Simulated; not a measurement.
# Simulated STM of Ag(110)-(2x1)-S, hollow site, part 2 of 3

Aim: Tersoff-Hamann images and vacuum spectra of Ag(110)-(2x1)-S, hollow site.

Plane-wave DFT, PBE-D3(BJ), built-in PAW (the session's first sound run).

So far, work function, upper face (eV): step 2 (relaxing the slab) 5.31.

## 3. Images and spectra (continued)

States from -0.05 to 0 eV. Planar mean of the window's density against height over the top atom:

```
height over the top atom (Å)  planar mean of the window's density (e/Å³)
                        1.50                                      4.7e-5
                        1.75                                      2.4e-5
                        2.00                                      1.2e-5
                        2.25                                      6.2e-6
                        2.50                                      3.2e-6
                        2.75                                      1.6e-6
                        3.00                                      8.3e-7
                        3.25                                      4.3e-7
                        3.50                                      2.2e-7
                        3.75                                      1.1e-7
                        4.00                                      5.7e-8
                        4.25                                      2.9e-8
                        4.50                                      1.5e-8
                        4.75                                      7.8e-9
                        5.00                                      4.0e-9
                        5.25                                      2.1e-9
                        5.50                                      1.1e-9
                        5.75                                     5.8e-10
                        6.00                                     3.0e-10
                        6.25                                     1.6e-10
                        6.50                                     8.7e-11
                        6.75                                     4.7e-11
```

Projected DOS per atom over height of the atomic layer and energy from the Fermi level. Layers: Ag2 Ag2 Ag2 Ag2 Ag2 S from below.

Ten even steps from '0' (0.07 states/eV) to '9' (4.69 states/eV), each cell a mean:
```
000000
000000
000000
000000
000000
000000
000000
000000
000000
000000
000001
000002
000003
000013
000001
000001
333330
976790
956581
945481
777671
675741
```
Columns: height of the atomic layer (Å) from 8.5 to 15.2 (not evenly spaced); rows upwards: energy from the Fermi level (eV) from -4.97 to 3.92.

Band density in the cb plane at fractional x = 0.500, with atoms of Ag and S within 0.2 Å of it.

Ten steps, logarithmic in the rise over the least value, from '0' (0.00 × 1e-3 Å⁻³) to '9' (8.06 × 1e-3 Å⁻³), each cell a mean:
```
12345666666666555543212332210000000000000000
12345666776666555554311111000000000000000000
12345556896566568875321000000000000000000000
12344556997466569964321000000000000000000000
12345556896566568865321000000000000000000000
12345666776666555554311111100000000000000000
12345666666666555543212332210000000000000000
23455666766666555542135655321000000000000000
23455666666666554542257886421000000000000000
23445666785566667763368997531000000000000000
23345656997466689852478777531000000000000000
23345656997466689852478776531000000000000000
23445666785566667763368997531000000000000000
23455666666666554542257886421000000000000000
23455666766666555542135554321000000000000000
```
Columns run along c (16.0 Å, from fractional 0.29 to 0.98 of the cell), rows up along b (5.8 Å). Atoms in or near the plane, at fractional coordinates: Ag at (0.43, 0.25), Ag at (0.43, 0.75), Ag at (0.55, 0.25), Ag at (0.55, 0.75), S at (0.65, 0.25).

Band density in the cb plane at fractional x = 0.500, with atoms of Ag and S within 0.2 Å of it.

Values in units of 1e-2 Å⁻³, 8 rows by 16 columns, each cell a mean:
```
0.1 0.4 0.6 0.6 0.5 0.3 0.5 0.2 0.1 0.1 0.0 0.0 0.0 0.0 0.0 0.0
0.1 0.3 0.7 1.9 0.4 0.6 1.7 0.4 0.1 0.0 0.0 0.0 0.0 0.0 0.0 0.0
0.1 0.3 0.7 1.3 0.4 0.5 1.3 0.4 0.1 0.0 0.0 0.0 0.0 0.0 0.0 0.0
0.1 0.4 0.6 0.5 0.5 0.3 0.3 0.2 0.2 0.1 0.0 0.0 0.0 0.0 0.0 0.0
0.1 0.4 0.6 0.5 0.5 0.5 0.3 0.3 1.8 0.7 0.1 0.0 0.0 0.0 0.0 0.0
0.1 0.5 0.6 1.7 0.6 1.9 1.9 1.1 2.6 1.4 0.1 0.0 0.0 0.0 0.0 0.0
0.1 0.5 0.6 1.2 0.6 1.3 1.3 0.9 3.1 1.4 0.1 0.0 0.0 0.0 0.0 0.0
0.1 0.4 0.6 0.5 0.5 0.4 0.2 0.2 1.1 0.5 0.0 0.0 0.0 0.0 0.0 0.0
```
Columns run along c (16.0 Å, from fractional 0.29 to 0.98 of the cell), rows up along b (5.8 Å). Atoms in or near the plane, at fractional coordinates: Ag at (0.43, 0.25), Ag at (0.43, 0.75), Ag at (0.55, 0.25), Ag at (0.55, 0.75), S at (0.65, 0.25).

Band density in the cb plane at fractional x = 0.500, with atoms of Ag and S within 0.2 Å of it.

Ten steps, logarithmic in the rise over the least value, from '0' (0.00 Å⁻³) to '9' (0.19 Å⁻³), each cell a mean:
```
12234444444444333433223332210000000000000000
12233444554444345554332211100000000000000000
11233445776444357764432111000000000000000000
11233446896344358964432110000000000000000000
11233445776444357764432111000000000000000000
12233444554444345554332221100000000000000000
12234444444444333433223333210000000000000000
12334444444444433322345555421000000000000000
12334444444455445533467887542100000000000000
12334444664455668753689998753100000000000000
12334445786356799984799799853100000000000000
12334445786356799984799799853100000000000000
12334444664455668753689998753100000000000000
12334444444455445433467887542100000000000000
12334444444444433322245555321000000000000000
```
Columns run along c (16.0 Å, from fractional 0.29 to 0.98 of the cell), rows up along b (5.8 Å). Atoms in or near the plane, at fractional coordinates: Ag at (0.43, 0.25), Ag at (0.43, 0.75), Ag at (0.55, 0.25), Ag at (0.55, 0.75), S at (0.65, 0.25).

By hand: a state at energy E under a flat barrier decays with κ = 0.512 √(barrier in eV) Å⁻¹. For the window at +0.05 V the mean barrier is 5.32 − (+0.03) = 5.30 eV, so κ = 1.18 Å⁻¹ for states at the zone centre; the fit gives 1.23 Å⁻¹. It is larger, as for states with momentum along the surface, which decay faster.

Over the biases and setpoints the corrugation runs from 0.26 to 0.82 Å.

## 4. Another functional: hamiltonian.xc = "lda"

This step: plane-wave DFT, LDA, built-in PAW; Tersoff-Hamann images, but for the change named below.

The geometry is kept and the functional is LDA; other changes against the main runs: but for the change named below files and no dispersion term, which doesn't act on the electrons.

Contents of input.yaml:

```yaml
crystal:
  lattice:
    - [4.09, 0.0, 0.0]
    - [0.0, 5.7841334701, 0.0]
    - [0.0, 0.0, 23.2841334701]
  atoms:
    - { symbol: Ag, position: [0.0, 0.0, 0.3650554577] }
    - { symbol: Ag, position: [0.0, 0.5, 0.3650554577] }
    - { symbol: Ag, position: [0.5, 0.25, 0.4271592662] }
    - { symbol: Ag, position: [0.5, 0.75, 0.4271592662] }
    - { symbol: Ag, position: [0.0, -0.0043413199, 0.4899995744] }
    - { symbol: Ag, position: [0.0, 0.5043413199, 0.4899995744] }
    - { symbol: Ag, position: [0.5, 0.25, 0.5471019073] }
    - { symbol: Ag, position: [0.5, 0.75, 0.5547690555] }
    - { symbol: Ag, position: [0.0, -0.0031383144, 0.6161783811] }
    - { symbol: Ag, position: [0.0, 0.5031383144, 0.6161783811] }
    - { symbol: S, position: [0.5, 0.25, 0.6541886394] }
kpoints:
  mp_grid: { grid: [14, 10, 1] }
hamiltonian:
  xc: lda
scf:
  occupations: { method: fermi_dirac, width: 0.05 }
  convergence: { dr2_threshold: 1.0e-09 }
  n_extra_bands: 23
efield:
  axis: 3
  dipole_correction: true
  ramp_position: 0.97
  ramp_width: 0.06
output:
  band_densities: [{ e_range: [-0.4, 0] }, { e_range: [0, 0.4] }]
  write_potential: true
  write_density: true
  volumetric_format: npy
```

Started as:

```bash
$ dft run input.yaml --threads 4 --pin off --max-ram 6144MiB --backend cpu --events-out ev --progress --plain --runs-dir out
```

Run time: 2.3 min. Hardware: 4 threads of Arm Neoverse V1, shared host; peak memory 3.6 GiB; 9.1 min of CPU time.

Numbers from this step:

| Quantity | Value |
| --- | --- |
| energy at zero smearing | -75447.6154 eV |
| work function, upper face | 5.643 eV |
| work function, lower face | 4.585 eV |
| dipole along the normal | -0.1383 e·Å |
| decay constant at -0.4 V | 1.361 Å⁻¹ |
| decay constant at +0.4 V | 1.244 Å⁻¹ |
| step between the vacuum levels | 1.058 eV |

Tip height over the top atom over a1 and a2. Constant current at the density 1.938e-06 e/Å^3, sample bias -0.4 V.

Ten even steps from '_' (3.09 Å) to '@' (3.81 Å):
```
::::::::------======++++++++++++++++++++++======------::::::
..........::::::------------======------------::::::........
__________............::::::::::::::::::............________
____________________________________________________________
____________________________________________________________
____________________________________________________________
__________............::::::::::::::::::............________
..........::::::------------======------------::::::........
::::::::------======++++++++++++++++++++++======------::::::
--------======++++**********######**********++++======------
----======++++****########%%%%%%%%%%########****++++======--
======++++****######%%%%%%%%%%%%%%%%%%%%%%######****++++====
====++++****####%%%%%%@@@@@@@@@@@@@@@@@@%%%%%%####****++++==
==++++++****####%%%%@@@@@@@@@@@@@@@@@@@@@@%%%%####****++++++
++++++++**####%%%%%%@@@@@@@@@@@@@@@@@@@@@@%%%%%%####**++++++
==++++++****####%%%%@@@@@@@@@@@@@@@@@@@@@@%%%%####****++++++
====++++****####%%%%%%@@@@@@@@@@@@@@@@@@%%%%%%####****++++==
======++++****######%%%%%%%%%%%%%%%%%%%%%%######****++++====
----======++++****########%%%%%%%%%%########****++++======--
--------======++++**********######**********++++======------
```
Columns: a1 from 0 to 0.967; rows upwards: a2 from 0 to 0.95.

Tip height over the top atom over a1 and a2. Constant current at the density 5.620e-06 e/Å^3, sample bias +0.4 V.

Values in Å, 12 rows by 16 columns, each cell a mean:
```
3.33 3.34 3.35 3.36 3.37 3.38 3.40 3.40 3.40 3.40 3.39 3.38 3.37 3.35 3.34 3.34
3.26 3.26 3.26 3.25 3.25 3.24 3.24 3.24 3.24 3.24 3.24 3.25 3.25 3.26 3.26 3.26
3.23 3.22 3.21 3.19 3.18 3.16 3.14 3.13 3.13 3.14 3.15 3.17 3.18 3.20 3.22 3.22
3.24 3.24 3.23 3.22 3.21 3.20 3.19 3.18 3.18 3.19 3.19 3.20 3.22 3.23 3.24 3.24
3.30 3.31 3.31 3.32 3.32 3.33 3.33 3.34 3.34 3.34 3.33 3.33 3.32 3.31 3.31 3.31
3.39 3.40 3.41 3.43 3.45 3.48 3.49 3.50 3.50 3.50 3.49 3.47 3.44 3.42 3.40 3.39
3.48 3.49 3.52 3.55 3.58 3.61 3.63 3.65 3.65 3.64 3.62 3.60 3.57 3.53 3.50 3.49
3.54 3.55 3.58 3.62 3.65 3.69 3.71 3.72 3.73 3.72 3.70 3.67 3.64 3.60 3.57 3.54
3.57 3.58 3.61 3.65 3.69 3.72 3.74 3.76 3.76 3.75 3.73 3.71 3.67 3.63 3.60 3.57
3.55 3.57 3.60 3.63 3.67 3.70 3.73 3.74 3.75 3.74 3.72 3.69 3.65 3.62 3.58 3.56
3.51 3.52 3.54 3.58 3.61 3.64 3.67 3.68 3.68 3.68 3.66 3.63 3.60 3.56 3.53 3.51
3.43 3.44 3.46 3.49 3.52 3.54 3.56 3.57 3.58 3.57 3.55 3.53 3.50 3.48 3.45 3.44
```
Columns: a1 from 0 to 0.967; rows upwards: a2 from 0 to 0.95.

The work function comes to 5.64 eV, +0.32 eV from the first level.

## 5. Another functional: hamiltonian.xc = "rpbe"

This step: plane-wave DFT, RPBE, built-in PAW; Tersoff-Hamann images, but for the change named below.

The geometry is kept and the functional is RPBE; other changes against the main runs: but for the change named below files and no dispersion term, which doesn't act on the electrons.

Edit input.yaml of step 4 so:

```diff
@@ -20,3 +20,3 @@
 hamiltonian:
-  xc: lda
+  xc: rpbe
 scf:
```

Run time: 2.3 min. Hardware: 4 threads; peak memory 3.6 GiB.

Numbers from this step:

```yaml
energy_at_zero_smearing: -76889.3497 eV
work_function_upper_face: 5.186 eV
work_function_lower_face: 3.970 eV
dipole_along_the_normal: -0.1591 e·Å
decay_constant_at_minus_0p4_v: 1.282 Å⁻¹
decay_constant_at_plus_0p4_v: 1.186 Å⁻¹
step_between_the_vacuum_levels: 1.217 eV
```

Tip height over the top atom over a1 and a2. Constant current at the density 3.070e-06 e/Å^3, sample bias -0.4 V.

Ten even steps from '_' (3.12 Å) to '@' (3.79 Å):
```
::::::::::----========++++++++++++++++++========----::::::::
..........::::::------------======------------::::::........
__________..........::::::::::::::::::::::..........________
________________________..............______________________
____________________________________________________________
________________________..............______________________
__________..........::::::::::::::::::::::..........________
..........::::::------------======------------::::::........
::::::::::----========++++++++++++++++++========----::::::::
----------====++++++**********************++++++====--------
----======++++****##########%%%%%%##########****++++======--
======++++****######%%%%%%%%%%%%%%%%%%%%%%######****++++====
====++++****####%%%%%%@@@@@@@@@@@@@@@@@@%%%%%%####****++++==
++++++++****####%%%%@@@@@@@@@@@@@@@@@@@@@@%%%%####****++++++
++++++++****##%%%%%%@@@@@@@@@@@@@@@@@@@@@@%%%%%%##****++++++
++++++++****####%%%%@@@@@@@@@@@@@@@@@@@@@@%%%%####****++++++
====++++****####%%%%%%@@@@@@@@@@@@@@@@@@%%%%%%####****++++==
======++++****######%%%%%%%%%%%%%%%%%%%%%%######****++++====
----======++++****##########%%%%%%##########****++++======--
----------====++++++**********************++++++====--------
```
Columns: a1 from 0 to 0.967; rows upwards: a2 from 0 to 0.95.

Tip height over the top atom over a1 and a2. Constant current at the density 6.601e-06 e/Å^3, sample bias +0.4 V.

Values in Å, 12 rows by 16 columns, each cell a mean:
```
3.33 3.34 3.34 3.36 3.37 3.38 3.39 3.40 3.40 3.40 3.39 3.38 3.36 3.35 3.34 3.33
3.26 3.25 3.25 3.25 3.24 3.24 3.23 3.23 3.23 3.23 3.23 3.24 3.24 3.25 3.25 3.26
3.22 3.21 3.20 3.18 3.17 3.15 3.13 3.12 3.12 3.12 3.14 3.16 3.17 3.19 3.21 3.21
3.23 3.23 3.22 3.21 3.20 3.19 3.18 3.17 3.17 3.18 3.18 3.20 3.21 3.22 3.23 3.23
3.30 3.30 3.31 3.31 3.32 3.32 3.33 3.33 3.33 3.33 3.33 3.32 3.32 3.31 3.30 3.30
3.39 3.40 3.41 3.43 3.46 3.48 3.49 3.50 3.50 3.50 3.49 3.47 3.44 3.42 3.40 3.39
3.49 3.50 3.52 3.55 3.59 3.61 3.64 3.65 3.65 3.64 3.63 3.60 3.57 3.54 3.51 3.49
3.54 3.56 3.59 3.62 3.66 3.69 3.71 3.73 3.73 3.72 3.70 3.68 3.64 3.61 3.57 3.55
3.57 3.59 3.62 3.65 3.69 3.73 3.75 3.76 3.77 3.76 3.74 3.71 3.68 3.64 3.60 3.58
3.56 3.57 3.60 3.64 3.68 3.71 3.73 3.75 3.75 3.74 3.72 3.70 3.66 3.62 3.59 3.57
3.51 3.52 3.55 3.58 3.62 3.65 3.67 3.68 3.69 3.68 3.66 3.63 3.60 3.57 3.54 3.52
3.43 3.44 3.46 3.49 3.52 3.54 3.56 3.57 3.58 3.57 3.55 3.53 3.51 3.48 3.45 3.44
```
Columns: a1 from 0 to 0.967; rows upwards: a2 from 0 to 0.95.

The work function comes to 5.19 eV, -0.14 eV from the first level.

## 6. Varying the input

This step: plane-wave DFT, PBE-D3(BJ), built-in PAW; Tersoff-Hamann images.

A run with a changed input: it repeats the earlier run that gave the images with kpoints.mp_grid.grid from [14, 10, 1] to [4, 3, 1]; its output block differs too.

Edit input.yaml of step 5 so:

```diff
@@ -18,5 +18,6 @@
 kpoints:
-  mp_grid: { grid: [14, 10, 1] }
+  mp_grid: { grid: [4, 3, 1] }
 hamiltonian:
-  xc: rpbe
+  xc: pbe
+  dispersion: d3bj
 scf:
```

The job ended after 15 s (4 threads; peak memory 1.6 GiB).

```
                                      quantity  this run  earlier run  difference
                work function, upper face (eV)     5.361        5.324       0.038
                work function, lower face (eV)     4.222        4.168       0.054
                 dipole along the normal (e·Å)   -0.1489      -0.1511      0.0021
                decay constant at -0.4 V (Å⁻¹)     1.294        1.302     -0.0076
corrugation at -0.4 V, setpoint from 3.5 Å (Å)    0.6262       0.6763      -0.050
                decay constant at +0.4 V (Å⁻¹)     1.208        1.206      0.0017
corrugation at +0.4 V, setpoint from 3.5 Å (Å)    0.8935       0.6684        0.23
```

What moves beyond 0.01 in its unit (for the dipole 0.5 % and 5e-5 e·Å, for corrugations under 0.1 Å a tenth of their size): corrugation at +0.4 V, setpoint from 3.5 Å (+0.225 Å), work function, lower face (+0.054 eV), corrugation at -0.4 V, setpoint from 3.5 Å (-0.0501 Å), work function, upper face (+0.0377 eV) and dipole along the normal (+0.00214 e·Å).

The change shows in the results, which are not taken further.

(Continued in part 3 of 3.)

[Logs are printed without paths, hosts, clocks, repeated set-up lines and the standing remarks that a program may print on its own settings, such as how far it seeks lower states.]

[Hosts, paths, dates, database ids (printed as entryN), source tags and the programs' standing remarks are cut or masked in the printed files.]
